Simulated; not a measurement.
## blue phosphorene on TaC(111): work function and capacitance

Aim: how a film of blue phosphorene changes the work function of TaC(111), and how thick it looks to a field.

Main program and level: unnamed code; plane-wave DFT, PBE-D3(BJ), built-in PAW (set soft_1); PAW set soft_1, in the first sound run; inputs show where later runs differ.

## (1) The structure

The cell holds 7 atoms: 4 Ta and 3 C. Its edges and angles: a = 3.280 Å, b = 3.280 Å, c = 25.486 Å, α = 90.0°, β = 90.0°, γ = 120.0°. Vacuum lies along c.

## (2) The bare metal

The metal alone, strained to the film's lattice, gives the work function from which the change is counted. The dipole correction removes the false field that a one-sided slab makes across the periodic vacuum, so each face gets a flat vacuum level of its own.

input.yaml reads:

```yaml
crystal:
  lattice:
    - [3.28, 0.0, 0.0]
    - [-1.64, 2.8405633244, 0.0]
    - [0.0, 0.0, 25.4860426893]
  atoms:
    - { symbol: Ta, position: [0.66666667, 0.33333333, 0.353134463] }
    - { symbol: C, position: [0.0, 0.0, 0.402089642] }
    - { symbol: Ta, position: [0.33333333, 0.66666667, 0.451044821] }
    - { symbol: C, position: [0.66666667, 0.33333333, 0.5] }
    - { symbol: Ta, position: [0.0, 0.0, 0.548955179] }
    - { symbol: C, position: [0.33333333, 0.66666667, 0.597910358] }
    - { symbol: Ta, position: [0.66666667, 0.33333333, 0.646865537] }
kpoints:
  mp_grid: { grid: [12, 12, 1] }
hamiltonian:
  xc: pbe
  dispersion: d3bj
  pseudopotentials: { kind: paw, paw: { folder: soft_1 } }
scf:
  occupations: { method: fermi_dirac, width: 0.1 }
  convergence: { dr2_threshold: 1.0e-09 }
efield:
  axis: 3
  dipole_correction: true
  ramp_position: 0.97
  ramp_width: 0.06
relax:
  f_tol: 0.01
  max_steps: 90
  constraints: [{ sites: [0, 1, 2] }]
output:
  write_potential: true
  write_density: true
  volumetric_format: npy
```

The run is started by

```
dft run input.yaml --threads 4 --pin off --max-ram 8192MiB --backend cpu --events-out ev --progress --plain --runs-dir out
```

Numbers of over 12 decimals in the logs are rounded to 6 here.

What it wrote:

```text
Engine: dft, aarch64-unknown-linux-gnu
Pseudopotentials: kind: paw
Pseudopotential: Ta, paw, valence charge 13, recommended cutoff 420 eV (normal), soft_1/Ta.paw
Pseudopotential: C, paw, valence charge 4, recommended cutoff 420 eV (normal), soft_1/C.paw
Functional definition: PBE
  parameter kappa = 0.804
  parameter beta = 0.066725
  exchange = pbe_x(kappa = kappa, mu = beta*pi^2/3)
  correlation = pbe_c(beta = beta)
Crystal: 7 atoms, lattice volume = 237.455 Å³
Basis set: ecut = 420 eV, 4729 PW (Γ), exchange–correlation on 48×48×360 points (8 copies of the dense FFT grid, shifted against one another)
Bands: 39, of which v1, the nominal top of the filled ones, is band 32 counted from 1 (31 counted from 0)
Symmetry: 6 space group operations
k-points: 19 of 144 (time reversal used)
Non-local potential: Ta, projectors of the file, l = 0: 3, l = 1: 2, l = 2: 2, l = 3: 1
Non-local potential: C, projectors of the file, l = 0: 2, l = 1: 2, l = 2: 1
PAW form: soft (Blöchl's): semilocal exchange-correlation on the pseudo side does not see the compensation charge
PAW one-centre angular grid: Ta, 590 points (default); XC on 64 Gauss nodes
PAW one-centre angular grid: C, 110 points (default); XC on 64 Gauss nodes
Initial density: superposition of atomic densities (neutral atoms: chi_scale 0, normalization atom)
Initial wavefunctions: pseudopotential atomic-orbital guess
Functional: x = pbe(κ = 0.804, μ = 0.219515), c = pbe(β = 0.066725)
SCF iter   1: F=—  HF=-40496.564846 eV  |F-HF|=—  |Δ(HF+E_count)|=         —  Δρ=8.35e-2  dr2=5.45e1  ethr=3.10e-3  p=0.000 e·Å  D=1.93e-14 V/Å  ΔV_dip=-0.00 eV  dr2_dipole=1.48e-6  V_vac-E_F(+/−)=6.32/6.32 eV  ⟨swp⟩=9.1  Hψ=8079  notcnv=0  defer=4
efield: sawtooth ramp at fractional position 0.9700 (set: `efield.ramp_position`, or a place that a band, a saddle search or an elastic batch's reference lends), width 0.0600; the density the first Hamiltonian is built on has a dipole p = 0.000 e·Å; the dipole correction subtracts the counter field D = 1.93e-14 V/Å, which shifts the + side's vacuum level by -0.00 eV against the − side's; the planar-averaged density in the ramp window peaks in size at 6.3e-7 e/Å³
automatic band count: the SCF goes on with 46 bands, as 39 were too few: the levels above may hold too much charge
preconditioner: auto → LDOS  [metal: Δε(μ)=0.075 eV  Ē_g=9.293 eV  σ=0.100 eV  W_gap=0.18  n_scr=16 (ndim 8)  ℏωp=13.6 eV  f_vac=0.539  D(μ)=3.64/eV (n_scr^D=12)  β→1.0]
SCF iter   2: F=—  HF=-40492.795161 eV  |F-HF|=—  |Δ(HF+E_count)|=    3.77e0  Δρ=7.18e-2  dr2=2.64e1  ethr=3.10e-3  p=-0.000 e·Å  D=-2.28e-4 V/Å  ΔV_dip=0.01 eV  dr2_dipole=3.14e-5  V_vac-E_F(+/−)=4.56/4.55 eV  ⟨swp⟩=4.9  Hψ=2661  notcnv=0  defer=25
SCF iter   3: F=—  HF=-40488.840568 eV  |F-HF|=—  |Δ(HF+E_count)|=    3.95e0  Δρ=7.62e-3  dr2=1.38e-1  ethr=3.10e-3  p=0.000 e·Å  D=1.63e-5 V/Å  ΔV_dip=-0.00 eV  dr2_dipole=1.84e-6  V_vac-E_F(+/−)=4.97/4.97 eV  ⟨swp⟩=3.5  Hψ=2124  notcnv=0  defer=39
SCF iter   4: F=—  HF=-40488.823824 eV  |F-HF|=—  |Δ(HF+E_count)|=   1.67e-2  Δρ=2.22e-3  dr2=1.31e-2  ethr=2.15e-4  p=-0.000 e·Å  D=-1.22e-5 V/Å  ΔV_dip=0.00 eV  dr2_dipole=8.47e-11  V_vac-E_F(+/−)=4.83/4.83 eV  ⟨swp⟩=2.6  Hψ=1877  notcnv=0  defer=39
SCF iter   5: F=—  HF=-40488.823579 eV  |F-HF|=—  |Δ(HF+E_count)|=   2.44e-4  Δρ=8.96e-4  dr2=3.11e-3  ethr=2.05e-5  p=0.000 e·Å  D=5.56e-6 V/Å  ΔV_dip=-0.00 eV  dr2_dipole=4.42e-8  V_vac-E_F(+/−)=4.76/4.76 eV  ⟨swp⟩=2.4  Hψ=1323  notcnv=0  defer=39
SCF iter   6: F=—  HF=-40488.823457 eV  |F-HF|=—  |Δ(HF+E_count)|=   1.22e-4  Δρ=3.34e-4  dr2=4.35e-4  ethr=4.85e-6  p=-0.000 e·Å  D=-1.78e-6 V/Å  ΔV_dip=0.00 eV  dr2_dipole=2.73e-8  V_vac-E_F(+/−)=4.75/4.75 eV  ⟨swp⟩=2.2  Hψ=1146  notcnv=0  defer=39
SCF iter   7: F=—  HF=-40488.823517 eV  |F-HF|=—  |Δ(HF+E_count)|=   5.96e-5  Δρ=1.06e-4  dr2=8.38e-5  ethr=6.79e-7  p=-0.000 e·Å  D=-1.01e-6 V/Å  ΔV_dip=0.00 eV  dr2_dipole=3.16e-9  V_vac-E_F(+/−)=4.73/4.73 eV  ⟨swp⟩=2.6  Hψ=1327  notcnv=0  defer=39
SCF iter   8: F=—  HF=-40488.823527 eV  |F-HF|=—  |Δ(HF+E_count)|=   1.09e-5  Δρ=4.23e-5  dr2=8.10e-6  ethr=1.31e-7  p=-0.000 e·Å  D=-3.44e-7 V/Å  ΔV_dip=0.00 eV  dr2_dipole=5.25e-11  V_vac-E_F(+/−)=4.73/4.73 eV  ⟨swp⟩=2.1  Hψ=1125  notcnv=0  defer=39
SCF iter   9: F=—  HF=-40488.823523 eV  |F-HF|=—  |Δ(HF+E_count)|=   4.38e-6  Δρ=1.31e-5  dr2=6.91e-7  ethr=1.26e-8  p=-0.000 e·Å  D=-1.74e-7 V/Å  ΔV_dip=0.00 eV  dr2_dipole=6.36e-11  V_vac-E_F(+/−)=4.72/4.72 eV  ⟨swp⟩=2.5  Hψ=1387  notcnv=0  defer=39
SCF iter  10: F=—  HF=-40488.823373 eV  |F-HF|=—  |Δ(HF+E_count)|=   1.50e-4  Δρ=5.67e-6  dr2=1.12e-7  ethr=1.08e-9  p=-0.000 e·Å  D=-8.27e-8 V/Å  ΔV_dip=0.00 eV  dr2_dipole=2.54e-12  V_vac-E_F(+/−)=4.72/4.72 eV  ⟨swp⟩=2.5  Hψ=1377  notcnv=0  defer=39
SCF iter  11: F=—  HF=-40488.823373 eV  |F-HF|=—  |Δ(HF+E_count)|=   5.63e-8  Δρ=1.37e-6  dr2=8.17e-9  ethr=1.74e-10  p=0.000 e·Å  D=8.39e-9 V/Å  ΔV_dip=-0.00 eV  dr2_dipole=3.14e-12  V_vac-E_F(+/−)=4.72/4.72 eV  ⟨swp⟩=2.2  Hψ=1209  notcnv=0  defer=39
SCF iter  12: F=-40488.823373 eV  HF=-40488.823373 eV  |F-HF|=1.53e-9  |Δ(HF+E_count)|=   1.38e-8  Δρ=5.17e-7  dr2=8.45e-10  ethr=1.56e-12  p=-0.000 e·Å  D=-2.04e-8 V/Å  ΔV_dip=0.00 eV  dr2_dipole=4.64e-12  V_vac-E_F(+/−)=4.72/4.72 eV  ⟨swp⟩=10.5  Hψ=5566  notcnv=0
SCF 1 converged in 12 iterations: F = -40488.823373 eV  dr2 = 8.45e-10
  greatest PAW one-centre occupation: 0.999 electrons in one spin orbital (limit 2), on the Ta atom at site 2 (counted from 0), in its partial waves of l = 0
relax step   1: F+E_penalty+E_count = -40488.82337316 eV  Δ(F+E_penalty+E_count) = +0.000e0 eV  max|allowed force component| = 1.836e0 eV/Å  Δτ_max = 0.0000 Å  (12 SCF iters, accepted)
Bands: 46, of which v1, the nominal top of the filled ones, is band 32 counted from 1 (31 counted from 0)
Initial density: handed on by an earlier stage of this run
Initial wavefunctions: those handed on with the density
SCF iter   1: F=—  HF=-40488.953814 eV  |F-HF|=—  |Δ(HF+E_count)|=         —  Δρ=1.09e-2  dr2=2.13e0  ethr=3.10e-3  p=0.000 e·Å  D=1.70e-8 V/Å  ΔV_dip=-0.00 eV  dr2_dipole=3.83e-1  V_vac-E_F(+/−)=4.85/4.85 eV  ⟨swp⟩=5.7  Hψ=2298  notcnv=0  defer=39
[...]
SCF iter  11: F=—  HF=-40488.977739 eV  |F-HF|=—  |Δ(HF+E_count)|=   1.78e-9  Δρ=3.05e-7  dr2=1.18e-9  ethr=7.33e-12  p=0.002 e·Å  D=1.72e-3 V/Å  ΔV_dip=-0.04 eV  dr2_dipole=1.24e-10  V_vac-E_F(+/−)=4.69/4.74 eV  ⟨swp⟩=1.8  Hψ=911  notcnv=0  defer=38
SCF iter  12: F=-40488.977739 eV  HF=-40488.977739 eV  |F-HF|=7.28e-12  |Δ(HF+E_count)|=  5.46e-10  Δρ=1.01e-7  dr2=3.51e-11  ethr=1.56e-12  p=0.002 e·Å  D=1.73e-3 V/Å  ΔV_dip=-0.04 eV  dr2_dipole=1.95e-12  V_vac-E_F(+/−)=4.69/4.74 eV  ⟨swp⟩=9.2  Hψ=4668  notcnv=0
SCF 3 converged in 12 iterations: F = -40488.977739 eV  dr2 = 3.51e-11
relax step   3: F+E_penalty+E_count = -40488.97773871 eV  Δ(F+E_penalty+E_count) = -1.544e-1 eV  max|allowed force component| = 3.791e-1 eV/Å  Δτ_max = 0.0825 Å  (12 SCF iters, accepted)
[...]
relax step   4: F+E_penalty+E_count = -40488.98393039 eV  Δ(F+E_penalty+E_count) = -6.192e-3 eV  max|allowed force component| = 1.722e-2 eV/Å  Δτ_max = 0.0268 Å  (9 SCF iters, accepted)
[...]
relax step   5: F+E_penalty+E_count = -40488.98375735 eV  Δ(F+E_penalty+E_count) = +1.730e-4 eV  max|allowed force component| = 2.883e-2 eV/Å  Δτ_max = 0.0117 Å  (8 SCF iters, rejected (line search))
SCF iter   1: F=—  HF=-40488.984318 eV  |F-HF|=—  |Δ(HF+E_count)|=         —  Δρ=5.11e-4  dr2=4.12e-3  ethr=6.77e-5  p=0.003 e·Å  D=2.56e-3 V/Å  ΔV_dip=-0.07 eV  dr2_dipole=1.21e-3  V_vac-E_F(+/−)=4.68/4.75 eV  ⟨swp⟩=1.9  Hψ=1266  notcnv=0  defer=43
efield: sawtooth ramp at fractional position 0.9700 (set: `efield.ramp_position`, or a place that a band, a saddle search or an elastic batch's reference lends), width 0.0600; the density the first Hamiltonian is built on has a dipole p = 0.003 e·Å; the dipole correction subtracts the counter field D = 2.56e-3 V/Å, which shifts the + side's vacuum level by -0.07 eV against the − side's; the planar-averaged density in the ramp window peaks in size at 1.5e-6 e/Å³
preconditioner: auto → LDOS  [metal: Δε(μ)=0.054 eV  Ē_g=7.948 eV  σ=0.100 eV  W_gap=0.13  n_scr=16 (ndim 8)  ℏωp=13.6 eV  f_vac=0.545  D(μ)=3.68/eV (n_scr^D=12)  β→1.0]
SCF iter   2: F=—  HF=-40488.984162 eV  |F-HF|=—  |Δ(HF+E_count)|=   1.56e-4  Δρ=2.24e-4  dr2=3.77e-4  ethr=6.44e-6  p=0.003 e·Å  D=2.26e-3 V/Å  ΔV_dip=-0.06 eV  dr2_dipole=1.08e-5  V_vac-E_F(+/−)=4.69/4.74 eV  ⟨swp⟩=1.7  Hψ=1089  notcnv=0  defer=43
SCF iter   3: F=—  HF=-40488.984114 eV  |F-HF|=—  |Δ(HF+E_count)|=   4.79e-5  Δρ=1.08e-4  dr2=5.16e-5  ethr=5.89e-7  p=0.003 e·Å  D=2.42e-3 V/Å  ΔV_dip=-0.06 eV  dr2_dipole=1.22e-6  V_vac-E_F(+/−)=4.68/4.74 eV  ⟨swp⟩=2.9  Hψ=1522  notcnv=0  defer=43
SCF iter   4: F=—  HF=-40488.984117 eV  |F-HF|=—  |Δ(HF+E_count)|=   3.38e-6  Δρ=1.58e-5  dr2=2.03e-6  ethr=8.06e-8  p=0.003 e·Å  D=2.41e-3 V/Å  ΔV_dip=-0.06 eV  dr2_dipole=3.34e-7  V_vac-E_F(+/−)=4.68/4.74 eV  ⟨swp⟩=2.3  Hψ=1205  notcnv=0  defer=43
SCF iter   5: F=—  HF=-40488.983959 eV  |F-HF|=—  |Δ(HF+E_count)|=   1.58e-4  Δρ=5.72e-6  dr2=1.23e-7  ethr=3.18e-9  p=0.003 e·Å  D=2.44e-3 V/Å  ΔV_dip=-0.06 eV  dr2_dipole=6.08e-10  V_vac-E_F(+/−)=4.68/4.74 eV  ⟨swp⟩=2.1  Hψ=1210  notcnv=0  defer=43
SCF iter   6: F=—  HF=-40488.983959 eV  |F-HF|=—  |Δ(HF+E_count)|=   9.54e-8  Δρ=2.03e-6  dr2=1.68e-8  ethr=1.92e-10  p=0.003 e·Å  D=2.46e-3 V/Å  ΔV_dip=-0.06 eV  dr2_dipole=1.87e-11  V_vac-E_F(+/−)=4.68/4.74 eV  ⟨swp⟩=2.4  Hψ=1278  notcnv=0  defer=43
SCF iter   7: F=—  HF=-40488.983959 eV  |F-HF|=—  |Δ(HF+E_count)|=   1.55e-8  Δρ=6.31e-7  dr2=1.72e-9  ethr=2.62e-11  p=0.003 e·Å  D=2.47e-3 V/Å  ΔV_dip=-0.06 eV  dr2_dipole=2.98e-12  V_vac-E_F(+/−)=4.68/4.74 eV  ⟨swp⟩=2.9  Hψ=1436  notcnv=0  defer=43
SCF iter   8: F=-40488.983959 eV  HF=-40488.983959 eV  |F-HF|=7.71e-10  |Δ(HF+E_count)|=   4.08e-9  Δρ=2.37e-7  dr2=1.97e-10  ethr=1.56e-12  p=0.003 e·Å  D=2.47e-3 V/Å  ΔV_dip=-0.06 eV  dr2_dipole=4.47e-12  V_vac-E_F(+/−)=4.68/4.74 eV  ⟨swp⟩=9.3  Hψ=5100  notcnv=0
SCF 6 converged in 8 iterations: F = -40488.983959 eV  dr2 = 1.97e-10
relax step   6: F+E_penalty+E_count = -40488.98395929 eV  Δ(F+E_penalty+E_count) = -2.890e-5 eV  max|allowed force component| = 3.989e-4 eV/Å  Δτ_max = 0.0028 Å  (8 SCF iters, accepted)
NSCF: frozen V_eff on 19 k-points
the band table was solved once a step of the walk had ended and its energy, with any forces and stress, was formed, with the checks that follow a solve (5008 applications of the Hamiltonian). They found nothing against the state; the energy, forces and stress were not computed again (output.eigenvalues in the input reference)
WARN: The output density's exchange-correlation potential varies sharply where the density is thin. Do not read a vacuum level from v_tot or v_xc, or from such a field of the output density. On a cell that repeats whose density bears no net charge and no dipole along the vacuum's axis use v_es (v_loc + v_h of the components); under efield.dipole_correction with no amplitude use v_es + v_field, which holds any externa [...]
SCF converged after 8 iterations
Free energy (F): -40488.983959 eV
Harris-Foulkes:  -40488.983959 eV  (|F-HF|=7.71e-10)
Internal energy: -40488.861415 eV  (E = F + TS)
E sigma→0 (E₀):  -40488.922687 eV
Entropy (-TS):   -0.122545 eV (-17.506 meV/atom)
Fermi energy:    4.049484 eV
Dipole field:    D = 0.002471 V/Å  (p = 0.003242 e·Å, saw-weighted, corrected)
Work function:   Φ+ = 4.6804 eV   Φ− = 4.7434 eV
Levels:          The Fermi level and band energies are counted from a zero that moves with the ramp; work functions are not
--- Per-component energies (eV) ---
  E_band       = -1290.036891
  E_kinetic    = 1811.367191
  E_local      = -70550.053418  (includes V_loc(G=0)·N_el)
  E_nonlocal   = 25.323689
  E_hartree    = 34478.824455
  E_xc         = -1419.930343
  E_vxc        = -1100.585240  (∫ρ·V_xc dr)
  E_paw        = -33517.058993  (= ΣΔE_a)
  E_vpaw       = -433.736891  (= ΣTr[D̂ρ^β])
  E_aug_tail   = 0.000454  (compensation charges beyond the density's cutoff)
  E_efield     = 0.000004  (sawtooth field / dipole correction)
  E_vefield    = 0.000453  (∫n·V_field dr)
  E_ewald      = 28685.087684
  E_disp       = -2.422138  (pairwise vdW)
  E_smearing   = -0.122545  (= −TS)
  E_closure    = 0.000000  (closes the sum)
  Σ components = -40488.983959   (vs F -40488.983959, Δ=0.00e0)
--- Forces (eV/Å), atoms counted from 1 ---
  atom   1  Ta     0.00000000    -0.00000000     1.73590366
  atom   2  C      0.00000000     0.00000000    -1.17266377
  atom   3  Ta     0.00000000     0.00000000    -0.56228731
  atom   4  C      0.00000000    -0.00000000    -0.00036748
  atom   5  Ta     0.00000000    -0.00000000    -0.00039892
  atom   6  C      0.00000000    -0.00000000    -0.00005227
  atom   7  Ta     0.00000000     0.00000000    -0.00012985
  max |Σ_I F_I| component: 4.06e-6 eV/Å
--- Band table (eV; the first three rows and the last of 19) ---
  k-point 0: bands = [... 28 lower, 3.0665, 3.0665, 3.1287, 3.4436, 3.7791, 4.2431, 4.2431, 5.1520, ... 10 higher]
  k-point 1: bands = [... 28 lower, 2.8152, 3.1160, 3.2845, 3.4500, 3.9587, 4.2148, 4.3008, 4.7225, ... 10 higher]
  k-point 2: bands = [... 28 lower, 2.2233, 3.0621, 3.2316, 3.8107, 3.9701, 4.3934, 4.5804, 4.7566, ... 10 higher]
  k-point 18: bands = [... 28 lower, 3.1502, 3.3502, 3.7822, 3.7854, 4.7743, 5.4212, 5.5216, 5.7125, ... 10 higher]
--- Relaxed structure (6 steps of the walk, 4 accepted, 0 SCFs on fresh bases) ---
  F+E_penalty+E_count = -40488.98395929 eV   max|allowed force component| = 3.989e-4 eV/Å
  atoms:
    - { symbol: Ta, position: [0.666667, 0.333333, 0.353134463] }
    - { symbol: C, position: [5.2112509285377527e-17, 5.286776313154904e-17, 0.402090] }
    - { symbol: Ta, position: [0.333333, 0.666667, 0.451044821] }
    - { symbol: C, position: [0.666667, 0.333333, 0.500666] }
    - { symbol: Ta, position: [5.2112509285377527e-17, 5.286776313154904e-17, 0.550653] }
    - { symbol: C, position: [0.333333, 0.666667, 0.600995] }
    - { symbol: Ta, position: [0.666667, 0.333333, 0.643470] }
```

The job ended after 32 s (4 threads of Arm Neoverse V1, shared host; peak memory 0.63 GiB; 2 min of CPU time).

Relaxation path:

```csv
step,energy less that of the first step (eV),largest force component (eV/Å)
1,0.0000,1.8364
2,0.0166,2.0746
3,-0.1544,0.3791
4,-0.1606,0.0172
5,-0.1604,0.0288
6,-0.1606,0.0004
```

Relaxation steps 2, 5 were tried and not accepted.

Forces are held to the 6 operations that the run works with; a distortion that breaks them can't arise in this run.

The atoms that moved most (Å):

```csv
atom,dx,dy,dz,length
Ta7,0.000,0.000,-0.087,0.087
C6,0.000,0.000,0.079,0.079
Ta5,0.000,0.000,0.043,0.043
C4,0.000,0.000,0.017,0.017
```

The relaxed structure:

```cif
data_structure
_symmetry_space_group_name_H-M 'P 1'
_symmetry_Int_Tables_number 1
_cell_length_a 3.2800
_cell_length_b 3.2800
_cell_length_c 25.4860
_cell_angle_alpha 90.000
_cell_angle_beta 90.000
_cell_angle_gamma 120.000
_cell_volume 237.45
loop_
_atom_site_label
_atom_site_type_symbol
_atom_site_fract_x
_atom_site_fract_y
_atom_site_fract_z
_atom_site_occupancy
Ta1 Ta 0.66667 0.33333 0.35313 1
C2 C 0.00000 0.00000 0.40209 1
Ta3 Ta 0.33333 0.66667 0.45104 1
C4 C 0.66667 0.33333 0.50067 1
Ta5 Ta 0.00000 0.00000 0.55065 1
C6 C 0.33333 0.66667 0.60100 1
Ta7 Ta 0.66667 0.33333 0.64347 1
```

This step gave:

```
energy at zero smearing        : -40488.9227 eV
work function, upper face      : 4.680 eV
work function, lower face      : 4.743 eV
dipole along the normal        : 0.003242 e·Å
step between the vacuum levels : -0.06297 eV
```

Running mean over 2.495 and then 4.44 Å of the planar mean; the ramp of the sawtooth is left out. Table of electron's electrostatic potential energy less the Fermi level by z:

```csv
z (Å),electron's electrostatic potential energy less the Fermi level (eV)
3.0,4.74
3.5,4.73
4.0,4.71
4.5,4.65
5.0,4.45
5.5,3.96
6.0,3.04
6.5,1.77
7.0,0.241
7.5,-1.45
8.0,-3.20
8.5,-4.94
9.0,-6.65
9.5,-8.22
10.0,-9.44
10.5,-10.2
11.0,-10.7
11.5,-10.9
12.0,-11.0
12.5,-11.0
13.0,-11.1
13.5,-11.2
14.0,-11.2
14.5,-11.0
15.0,-10.5
15.5,-9.62
16.0,-8.34
16.5,-6.75
17.0,-4.99
17.5,-3.15
18.0,-1.33
18.5,0.412
19.0,1.95
19.5,3.18
20.0,4.02
20.5,4.45
21.0,4.60
21.5,4.66
22.0,4.67
22.5,4.68
```

The relaxation took 6 steps and lowered the energy by 0.16 eV; the largest force on the free atoms ends at 4.0e-4 eV/Å.

The work function of the upper face is 4.68 eV.

(Part 1 of 5 ends here.)

[Logs are printed without paths, hosts, clocks, repeated set-up lines and the standing remarks that a program may print on its own settings, such as how far it seeks lower states.]

[Hosts, paths, dates, database ids (printed as entryN), source tags and the programs' standing remarks are cut or masked in the printed files.]

[Maps of the electrostatic potential energy from the program leave out the sawtooth potential of an applied field or a dipole correction, so their vacuum need not be flat; planar profiles and work functions include it.]
